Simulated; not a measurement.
# Simulated STM of W(100)-c(2x2)-S, hollow site

Wanted: filled- and empty-state images of W(100)-c(2x2)-S, hollow site.

Program: an electronic-structure code. Level of theory: plane-wave DFT, PBEsol, built-in PAW, in the first sound run; inputs show where later runs differ. Results are calculated unless marked as measured.

Most raw output is cut from this account.

**1. The structure**

The cell holds 11 atoms: 10 W and 1 S. Its edges and angles: a = 4.469 Å, b = 4.469 Å, c = 24.876 Å, α = 90.0°, β = 90.0°, γ = 90.0°. Vacuum lies along c.

**2. Relaxing the slab**

The structure is relaxed first, because levels and dipoles at a surface follow the positions of the outer atoms.

Contents of input.yaml:

```yaml
crystal:
  lattice:
    - [4.4689148571, 0.0, 0.0]
    - [0.0, 4.4689148571, 0.0]
    - [0.0, 0.0, 24.8760385599]
  atoms:
    - { symbol: W, position: [0.0, 0.0, 0.3416942766] }
    - { symbol: W, position: [0.5, 0.5, 0.3416942766] }
    - { symbol: W, position: [0.0, 0.5, 0.4052092127] }
    - { symbol: W, position: [0.5, 0.0, 0.4052092127] }
    - { symbol: W, position: [0.0, 0.0, 0.4687241488] }
    - { symbol: W, position: [0.5, 0.5, 0.4687241488] }
    - { symbol: W, position: [0.0, 0.5, 0.5322390849] }
    - { symbol: W, position: [0.5, 0.0, 0.5322390849] }
    - { symbol: W, position: [0.0, 0.0, 0.5957540211] }
    - { symbol: W, position: [0.5, 0.5, 0.5957540211] }
    - { symbol: S, position: [0.5, 0.0, 0.6583057234] }
kpoints:
  mp_grid: { grid: [6, 6, 1] }
hamiltonian:
  xc: pbesol
scf:
  occupations: { method: fermi_dirac, width: 0.1 }
  convergence: { dr2_threshold: 1.0e-08 }
efield:
  axis: 3
  dipole_correction: true
  ramp_position: 0.97
  ramp_width: 0.06
relax:
  f_tol: 0.015
  max_steps: 90
  constraints: [{ sites: [0, 1, 2, 3] }]
output:
  write_potential: true
  write_density: true
  volumetric_format: npy
```

Started as:

```console
> dft run input.yaml --threads 4 --pin off --max-ram 6144MiB --backend cpu --events-out ev --progress --plain --runs-dir out
```

Elapsed: 16 s, on 4 threads of AMD EPYC 9R45, shared host; peak memory 1.3 GiB; 63 s of CPU time.

The steps of the relaxation:

```
step  energy less that of the first step (eV)  largest force component (eV/Å)
   1                                   0.0000                          1.9466
   2                                  -0.3771                          1.5890
   3                                  -0.6458                          0.8991
   4                                  -0.7509                          0.2080
   5                                  -0.7535                          0.0106
```

Forces are held to the 8 operations that the run works with; a distortion that breaks them can't arise in this run.

The atoms that moved most (Å):

```
atom     dx     dy      dz  length
 S11  0.000  0.000  -0.590   0.590
  W9  0.000  0.000  -0.108   0.108
 W10  0.000  0.000  -0.108   0.108
  W8  0.000  0.000  -0.067   0.067
  W5  0.000  0.000  -0.035   0.035
  W6  0.000  0.000  -0.035   0.035
  W7  0.000  0.000  -0.007   0.007
```

This step gave:

* energy at zero smearing: -103443.1797 eV
* work function, upper face: 3.957 eV
* work function, lower face: 4.393 eV
* dipole along the normal: 0.04811 e·Å
* step between the vacuum levels: -0.4359 eV

The relaxation took 5 steps and lowered the energy by 0.75 eV; the largest force on the free atoms ends at 0.011 eV/Å.

The work function of the upper face is 3.96 eV.

**3. Band densities for the images**

This step: plane-wave DFT, PBEsol, built-in PAW; Tersoff-Hamann images.

In the Tersoff-Hamann model the current follows the density of the states between the Fermi level and the bias, at the tip's place. That density is a faint tail, so the mesh is dense, empty bands are added and converged tightly, and narrow windows give the spectrum.

Contents of input.yaml:

```yaml
crystal:
  lattice:
    - [4.4689148571, 0.0, 0.0]
    - [0.0, 4.4689148571, 0.0]
    - [0.0, 0.0, 24.8760385599]
  atoms:
    - { symbol: W, position: [0.0, 0.0, 0.3416942766] }
    - { symbol: W, position: [0.5, 0.5, 0.3416942766] }
    - { symbol: W, position: [0.0, 0.5, 0.4052092127] }
    - { symbol: W, position: [0.5, 0.0, 0.4052092127] }
    - { symbol: W, position: [0.0, 0.0, 0.4673095614] }
    - { symbol: W, position: [0.5, 0.5, 0.4673095614] }
    - { symbol: W, position: [0.0, 0.5, 0.5319616324] }
    - { symbol: W, position: [0.5, 0.0, 0.5295303137] }
    - { symbol: W, position: [0.0, 0.0, 0.591417512] }
    - { symbol: W, position: [0.5, 0.5, 0.591417512] }
    - { symbol: S, position: [0.5, 0.0, 0.6345999085] }
kpoints:
  mp_grid: { grid: [14, 14, 1] }
hamiltonian:
  xc: pbesol
scf:
  occupations: { method: fermi_dirac, width: 0.05 }
  convergence: { dr2_threshold: 1.0e-09 }
  n_extra_bands: 23
efield:
  axis: 3
  dipole_correction: true
  ramp_position: 0.97
  ramp_width: 0.06
output:
  band_densities:
    - { e_range: [-0.1, 0] }
    - { e_range: [-0.5, 0] }
    - { e_range: [-1.0, 0] }
    - { e_range: [0, 0.1] }
    - { e_range: [0, 0.5] }
    - { e_range: [0, 1.0] }
    - { e_range: [-2.0, -1.8] }
    - { e_range: [-1.8, -1.6] }
    - { e_range: [-1.6, -1.4] }
    - { e_range: [-1.4, -1.2] }
    - { e_range: [-1.2, -1.0] }
    - { e_range: [-1.0, -0.8] }
    - { e_range: [-0.8, -0.6] }
    - { e_range: [-0.6, -0.4] }
    - { e_range: [-0.4, -0.2] }
    - { e_range: [-0.2, 0.0] }
    - { e_range: [0.0, 0.2] }
    - { e_range: [0.2, 0.4] }
    - { e_range: [0.4, 0.6] }
    - { e_range: [0.6, 0.8] }
    - { e_range: [0.8, 1.0] }
    - { e_range: [1.0, 1.2] }
    - { e_range: [1.2, 1.4] }
    - { e_range: [1.4, 1.6] }
    - { e_range: [1.6, 1.8] }
    - { e_range: [1.8, 2.0] }
  band_residual_tolerance: 0.0001
  dos: { projected: true, e_range: [-5, 4] }
  write_potential: true
  write_density: true
  volumetric_format: npy
```

Elapsed: 22 s, on 4 threads; peak memory 2.5 GiB; 85 s of CPU time.

Numbers from this step:

```
energy at zero smearing        : -103443.1931 eV
work function, upper face      : 3.923 eV
work function, lower face      : 4.414 eV
dipole along the normal        : 0.05427 e·Å
decay constant at -0.1 V       : 1.310 Å⁻¹
decay constant at -0.5 V       : 1.284 Å⁻¹
decay constant at -1 V         : 1.296 Å⁻¹
decay constant at +0.1 V       : 1.318 Å⁻¹
decay constant at +0.5 V       : 1.268 Å⁻¹
decay constant at +1 V         : 1.158 Å⁻¹
step between the vacuum levels : -0.4917 eV
```

Tip height over the top atom over a1 and a2. Constant current at the density 6.679e-06 e/Å^3, sample bias +0.1 V.

Values in Å, 12 rows by 16 columns, each cell a mean:
```
3.07 3.06 3.05 3.04 3.03 3.03 3.03 3.04 3.04 3.04 3.03 3.03 3.03 3.04 3.06 3.06
3.03 3.03 3.02 3.01 3.01 3.02 3.03 3.03 3.04 3.03 3.02 3.01 3.01 3.02 3.02 3.03
2.97 2.97 2.97 2.98 2.99 3.00 3.02 3.03 3.04 3.03 3.01 3.00 2.98 2.97 2.97 2.97
2.91 2.91 2.92 2.94 2.97 3.00 3.03 3.04 3.05 3.04 3.02 2.99 2.96 2.93 2.92 2.91
2.84 2.86 2.88 2.92 2.96 3.01 3.04 3.06 3.06 3.05 3.02 2.99 2.94 2.90 2.87 2.85
2.81 2.83 2.87 2.91 2.96 3.01 3.05 3.07 3.07 3.06 3.03 2.99 2.94 2.89 2.85 2.82
2.82 2.84 2.87 2.91 2.96 3.01 3.04 3.07 3.07 3.06 3.03 2.99 2.94 2.89 2.85 2.83
2.86 2.87 2.90 2.93 2.97 3.00 3.03 3.05 3.06 3.05 3.02 2.99 2.95 2.91 2.88 2.87
2.93 2.93 2.94 2.96 2.98 3.00 3.02 3.04 3.04 3.03 3.01 2.99 2.97 2.95 2.94 2.93
3.00 2.99 2.99 2.99 3.00 3.01 3.02 3.03 3.03 3.03 3.02 3.00 2.99 2.99 2.99 3.00
3.05 3.04 3.04 3.03 3.02 3.02 3.03 3.04 3.04 3.03 3.03 3.02 3.02 3.03 3.04 3.05
3.07 3.07 3.06 3.04 3.03 3.03 3.04 3.04 3.04 3.04 3.03 3.03 3.04 3.05 3.06 3.07
```
Columns: a1 from 0 to 0.967; rows upwards: a2 from 0 to 0.967.

Tip height over the top atom over a1 and a2. Constant current at the density 3.024e-06 e/Å^3, sample bias +1 V.

Values in Å, 12 rows by 16 columns, each cell a mean:
```
4.518 4.514 4.506 4.498 4.493 4.491 4.493 4.495 4.496 4.494 4.492 4.491 4.495 4.502 4.510 4.516
4.513 4.510 4.502 4.495 4.490 4.489 4.490 4.492 4.493 4.491 4.489 4.489 4.492 4.498 4.506 4.512
4.507 4.504 4.499 4.493 4.490 4.489 4.491 4.493 4.493 4.492 4.490 4.489 4.491 4.496 4.502 4.506
4.503 4.501 4.498 4.495 4.494 4.495 4.497 4.499 4.500 4.499 4.496 4.494 4.494 4.496 4.500 4.502
4.501 4.501 4.500 4.500 4.502 4.505 4.508 4.511 4.511 4.510 4.507 4.503 4.501 4.500 4.500 4.501
4.501 4.501 4.501 4.503 4.506 4.510 4.514 4.518 4.518 4.516 4.512 4.508 4.504 4.502 4.501 4.501
4.501 4.501 4.501 4.502 4.505 4.509 4.513 4.516 4.516 4.514 4.511 4.507 4.503 4.501 4.501 4.501
4.502 4.501 4.499 4.498 4.499 4.501 4.504 4.506 4.507 4.505 4.502 4.500 4.498 4.498 4.500 4.501
4.504 4.502 4.498 4.494 4.492 4.492 4.494 4.496 4.496 4.495 4.493 4.491 4.493 4.496 4.500 4.504
4.509 4.506 4.500 4.494 4.489 4.488 4.490 4.492 4.492 4.491 4.489 4.488 4.491 4.496 4.503 4.508
4.515 4.511 4.504 4.496 4.491 4.490 4.491 4.493 4.494 4.492 4.490 4.490 4.493 4.500 4.508 4.514
4.519 4.515 4.507 4.499 4.493 4.492 4.494 4.496 4.497 4.495 4.493 4.492 4.495 4.502 4.511 4.517
```
Columns: a1 from 0 to 0.967; rows upwards: a2 from 0 to 0.967.

Tip height over the top atom over a1 and a2. Constant current at the density 3.249e-05 e/Å^3, sample bias -0.5 V.

Ten even steps from '_' (2.64 Å) to '@' (3.26 Å), each cell a mean:
```
++++++++++****####%%%%@@@@@@@@@@@@@@@@@@%%%%####****++++++++
====++++++****####%%%%%%@@@@@@@@@@@@@@%%%%%%####****++++++==
========++++****####%%%%%%@@@@@@@@@@%%%%%%####****++++======
----======++++****######%%%%%%%%%%%%%%######****++++======--
--------======++++****######%%%%%%######****++++======------
::::::------====++++******##########******++++====------::::
....::::::----====++++++**************++++++====----::::::..
........::::::--======++++++******++++++======--::::::......
______......::::--======++++++++++++++======--::::......____
________....::::----======++++++++++======----::::....______
________....::::----========++++++========----::::....______
________....::::----======++++++++++======----::::....______
________....::::----====++++++++++++++====----::::....______
__........::::----====++++++++++++++++++====----::::........
......::::::----====++++**************++++====----::::::....
::::::::----====++++++******######******++++++====----::::::
----------====++++****##################****++++====--------
------======++++****####%%%%%%%%%%%%%%####****++++======----
========++++++****####%%%%%%@@@@@@%%%%%%####****++++++======
======++++++****####%%%%@@@@@@@@@@@@@@%%%%####****++++++====
++++++++++****####%%%%@@@@@@@@@@@@@@@@@@%%%%####****++++++++
++++++++++****####%%%%@@@@@@@@@@@@@@@@@@%%%%####****++++++++
```
Columns: a1 from 0 to 0.967; rows upwards: a2 from 0 to 0.967.

Tip height over the top atom over a1 and a2. Constant current at the density 8.149e-07 e/Å^3, sample bias -1 V.

Ten even steps from '0' (4.30 Å) to '9' (4.66 Å), each cell a mean:
```
445556677889999999998877665554
444556677888999999988877665544
444455667788899999888776655444
333445566777888888877766554433
333344556667778887776665544333
222233445566677777666554433222
111223344555666666655544332211
111122234445555555554443222111
000111223344555555544332211100
000011223334445554443332211000
000001122334444444443322110000
000011223334444444443332211000
000011223344455555444332211000
001112233445555555554433221110
111222334455666666655443322211
222233445566667776666554433222
223334455667777777776655443332
333444556777888888877765544433
444455567778889998887776555444
444555667888999999988876655544
445556677889999999998877665554
445556677889999999998877665554
```
Columns: a1 from 0 to 0.967; rows upwards: a2 from 0 to 0.967.

Density over a1 and a2. Constant height 4.5 Å over the top atom, sample bias +1 V.

Ten even steps from '0' (2.94 × 1e-6 e/Å³) to '9' (3.16 × 1e-6 e/Å³), each cell a mean:
```
998764321101122222110112346789
988754211000112221100011245788
887653210000011111000001235678
766543100000001110000000134566
655432100000011111000000123455
554432110011122222111001123445
444332222222333433322222223344
444333333334555555543333333344
444333344556677777665544333344
444444445667889998876654444444
444444455678899999887655444444
444444455667899999876655444444
444333444566778887766544433344
444333333445566666554433333344
444332222223344444332222223344
544332111111222222211111123344
555432100000011111000000123455
666542100000001110000000124566
776643210000011111000001234667
887654210000111211100001245678
998764321001122222110012346789
998764321111122222111112346789
```
Columns: a1 from 0 to 0.967; rows upwards: a2 from 0 to 0.967.

Local density of states 4 A over the top atom against energy, zero at the Fermi level; values in e/(Å³ eV):

```
energy (eV)  mean over the cell  over S (atom 11)  over W (atom 9)
      -1.90              6.8e-7            6.1e-7           6.7e-7
      -1.70              8.1e-7            6.8e-7           9.1e-7
      -1.50              1.0e-6            6.4e-7           9.4e-7
      -1.30              4.4e-7            6.9e-7           3.4e-7
      -1.10              1.3e-6            1.6e-6           1.1e-6
      -0.90              9.7e-7            1.6e-6           9.1e-7
      -0.70              6.9e-7            1.5e-6           5.9e-7
      -0.50              1.9e-6            3.5e-6           1.8e-6
      -0.30              4.6e-6            6.6e-6           4.0e-6
      -0.10              6.7e-6            1.2e-5           6.5e-6
      -0.05              7.4e-6            1.1e-5           8.2e-6
       0.05              4.9e-6            4.0e-6           5.8e-6
       0.10              7.4e-6            4.5e-6           1.0e-5
       0.30              1.1e-5            1.0e-5           1.3e-5
       0.50              6.9e-6            1.7e-5           5.0e-6
       0.70              5.8e-6            3.6e-6           6.5e-6
       0.90              1.6e-5            1.7e-5           1.6e-5
       1.10              2.2e-5            1.6e-5           2.5e-5
       1.30              2.5e-5            3.2e-5           2.5e-5
       1.50              2.0e-5            4.2e-5           1.6e-5
       1.70              8.0e-5            1.3e-4           7.4e-5
       1.90              7.2e-5            8.6e-5           7.2e-5
```

States from -1 to 0 eV. The planar mean of the window's density by height over the top atom:

```
height over the top atom (Å)  planar mean of the window's density (e/Å³)
                        1.50                                     0.00181
                        1.75                                      9.7e-4
                        2.00                                      5.1e-4
                        2.25                                      2.7e-4
                        2.50                                      1.4e-4
                        2.75                                      7.6e-5
                        3.00                                      4.0e-5
                        3.25                                      2.1e-5
                        3.50                                      1.1e-5
                        3.75                                      5.7e-6
                        4.00                                      3.0e-6
                        4.25                                      1.6e-6
                        4.50                                      8.1e-7
                        4.75                                      4.3e-7
                        5.00                                      2.2e-7
                        5.25                                      1.2e-7
                        5.50                                      6.3e-8
                        5.75                                      3.3e-8
                        6.00                                      1.8e-8
                        6.25                                      9.4e-9
                        6.50                                      5.0e-9
                        6.75                                      2.7e-9
                        7.00                                      1.5e-9
                        7.25                                     8.4e-10
```

Projected DOS per atom over height of the atomic layer and energy from the Fermi level. Layers: W2 W2 W2 W2 W2 S from below.

Values in states/eV, 22 rows by 6 columns, each cell a mean:
```
1.00 1.96 1.31 2.24 1.31 0.33
0.79 1.14 1.45 1.30 1.26 0.38
0.71 0.93 1.39 1.32 1.35 0.46
1.25 1.27 1.48 1.31 1.12 0.28
1.98 1.40 1.32 1.09 0.81 0.27
1.32 0.69 0.88 0.89 1.15 0.15
1.14 0.50 0.76 0.62 1.15 0.20
1.29 0.54 0.72 0.61 1.27 0.30
1.91 0.41 0.65 0.33 1.27 0.34
2.32 0.40 0.46 0.31 0.68 0.18
1.66 0.59 0.27 0.36 0.57 0.10
0.95 0.61 0.30 0.77 1.81 0.19
0.98 0.67 0.59 0.64 0.78 0.10
1.31 1.03 1.03 0.89 1.11 0.13
1.27 1.09 1.10 0.86 0.88 0.16
1.38 1.27 1.25 1.00 1.09 0.28
1.06 1.56 1.36 1.34 0.93 0.33
0.54 1.34 1.38 1.98 1.55 0.35
0.47 0.92 0.92 1.34 0.80 0.40
1.12 1.47 1.00 0.81 0.52 0.28
0.75 0.86 0.80 0.56 0.41 0.29
0.25 0.60 0.95 0.66 0.31 0.61
```
Columns: height of the atomic layer (Å) from 8.5 to 15.8 (not evenly spaced); rows upwards: energy from the Fermi level (eV) from -4.97 to 3.29.

Band density in the ca plane at fractional y = 0.000, with atoms of W and S within 0.2 Å of it.

Values in units of 1e-2 Å⁻³, 7 rows by 16 columns, each cell a mean:
```
1.5 4.9 1.0 0.4 1.8 0.7 0.5 2.6 1.5 0.3 0.0 0.0 0.0 0.0 0.0 0.0
1.1 2.6 0.7 0.3 1.0 0.6 0.4 1.4 0.8 0.3 0.0 0.0 0.0 0.0 0.0 0.0
0.4 0.4 0.4 0.4 0.2 0.4 0.5 0.3 0.4 0.7 0.1 0.0 0.0 0.0 0.0 0.0
0.2 0.1 0.3 0.5 0.1 0.5 0.5 0.1 0.2 1.0 0.1 0.0 0.0 0.0 0.0 0.0
0.5 0.8 0.5 0.3 0.3 0.4 0.4 0.5 0.5 0.5 0.1 0.0 0.0 0.0 0.0 0.0
1.5 4.0 0.9 0.3 1.5 0.7 0.5 2.1 1.1 0.3 0.0 0.0 0.0 0.0 0.0 0.0
1.1 3.9 0.7 0.3 1.4 0.5 0.5 2.2 1.4 0.3 0.0 0.0 0.0 0.0 0.0 0.0
```
Columns run along c (16.0 Å, from fractional 0.29 to 0.93 of the cell), rows up along a (4.5 Å). Atoms in or near the plane, at fractional coordinates: W at (0.34, 0.00), W at (0.41, 0.50), W at (0.47, 0.00), W at (0.53, 0.50), W at (0.59, 0.00), S at (0.63, 0.50).

Band density in the ca plane at fractional y = 0.000, with atoms of W and S within 0.2 Å of it.

Values in Å⁻³, 7 rows by 16 columns, each cell a mean:
```
0.07 0.17 0.05 0.02 0.05 0.02 0.02 0.08 0.04 0.01 0.00 0.00 0.00 0.00 0.00 0.00
0.04 0.09 0.03 0.01 0.03 0.02 0.02 0.04 0.02 0.01 0.00 0.00 0.00 0.00 0.00 0.00
0.02 0.02 0.03 0.03 0.01 0.02 0.02 0.01 0.01 0.02 0.00 0.00 0.00 0.00 0.00 0.00
0.01 0.01 0.02 0.03 0.01 0.03 0.03 0.01 0.01 0.04 0.00 0.00 0.00 0.00 0.00 0.00
0.02 0.03 0.03 0.02 0.01 0.02 0.02 0.01 0.01 0.02 0.00 0.00 0.00 0.00 0.00 0.00
0.06 0.13 0.04 0.01 0.04 0.02 0.01 0.06 0.03 0.01 0.00 0.00 0.00 0.00 0.00 0.00
0.06 0.15 0.05 0.02 0.04 0.02 0.02 0.07 0.04 0.01 0.00 0.00 0.00 0.00 0.00 0.00
```
Columns run along c (16.0 Å, from fractional 0.29 to 0.93 of the cell), rows up along a (4.5 Å). Atoms in or near the plane, at fractional coordinates: W at (0.34, 0.00), W at (0.41, 0.50), W at (0.47, 0.00), W at (0.53, 0.50), W at (0.59, 0.00), S at (0.63, 0.50).

Band density in the ca plane at fractional y = 0.000, with atoms of W and S within 0.2 Å of it.

Values in Å⁻³, 7 rows by 16 columns, each cell a mean:
```
0.12 0.26 0.09 0.03 0.07 0.03 0.03 0.13 0.08 0.01 0.00 0.00 0.00 0.00 0.00 0.00
0.06 0.12 0.07 0.03 0.04 0.02 0.04 0.07 0.04 0.01 0.00 0.00 0.00 0.00 0.00 0.00
0.02 0.04 0.07 0.07 0.02 0.05 0.06 0.02 0.02 0.03 0.00 0.00 0.00 0.00 0.00 0.00
0.02 0.03 0.05 0.06 0.02 0.06 0.06 0.01 0.01 0.05 0.01 0.00 0.00 0.00 0.00 0.00
0.03 0.05 0.07 0.06 0.02 0.04 0.06 0.03 0.02 0.02 0.00 0.00 0.00 0.00 0.00 0.00
0.09 0.19 0.07 0.03 0.05 0.02 0.04 0.10 0.05 0.01 0.00 0.00 0.00 0.00 0.00 0.00
0.12 0.23 0.09 0.03 0.06 0.03 0.03 0.12 0.07 0.01 0.00 0.00 0.00 0.00 0.00 0.00
```
Columns run along c (16.0 Å, from fractional 0.29 to 0.93 of the cell), rows up along a (4.5 Å). Atoms in or near the plane, at fractional coordinates: W at (0.34, 0.00), W at (0.41, 0.50), W at (0.47, 0.00), W at (0.53, 0.50), W at (0.59, 0.00), S at (0.63, 0.50).

By hand: a state at energy E under a flat barrier decays with κ = 0.512 √(barrier in eV) Å⁻¹. For the window at +0.1 V the mean barrier is 3.92 − (+0.05) = 3.87 eV, so κ = 1.01 Å⁻¹ for states at the zone centre; the fit gives 1.32 Å⁻¹. It is larger, as for states with momentum along the surface, which decay faster.

Over the biases and setpoints the corrugation runs from 0.032 to 0.91 Å.

**4. Varying the input**

A run with a changed input: it repeats the earlier run that gave the images with kpoints.mp_grid.grid from [14, 14, 1] to [4, 4, 1]; its output block differs too.

input.yaml, the sections that differ from step 3:

```yaml
kpoints:
  mp_grid: { grid: [4, 4, 1] }
output:
  band_densities: [{ e_range: [-0.5, 0] }, { e_range: [0, 0.5] }]
  write_potential: true
  write_density: true
  volumetric_format: npy
# crystal, hamiltonian, scf, efield: as in step 3
```

Wall time 3 s (4 threads); peak memory 1.2 GiB.

```
                                    quantity  this run  earlier run  difference
              work function, upper face (eV)     3.955        3.923       0.033
              work function, lower face (eV)     4.522        4.414        0.11
               dipole along the normal (e·Å)   0.06252      0.05427      0.0083
              decay constant at -0.5 V (Å⁻¹)     1.295        1.284       0.011
corrugation at -0.5 V, setpoint from 3 Å (Å)    0.7618       0.6256        0.14
              decay constant at +0.5 V (Å⁻¹)     1.319        1.268       0.051
corrugation at +0.5 V, setpoint from 3 Å (Å)    0.2597       0.3677       -0.11
```

What moves beyond 0.01 in its unit (for the dipole 0.5 % and 5e-5 e·Å, for corrugations under 0.1 Å a tenth of their size): dipole along the normal (+0.00825 e·Å), corrugation at -0.5 V, setpoint from 3 Å (+0.136 Å), corrugation at +0.5 V, setpoint from 3 Å (-0.108 Å), work function, lower face (+0.107 eV) and decay constant at +0.5 V (+0.0505 Å⁻¹), among others.

The change shows in the results, which are not taken further.

(Continued in part 2 of 2.)

[Logs are printed without paths, hosts, clocks, repeated set-up lines and the standing remarks that a program may print on its own settings, such as how far it seeks lower states.]

[Hosts, paths, dates, database ids (printed as entryN), source tags and the programs' standing remarks are cut or masked in the printed files.]
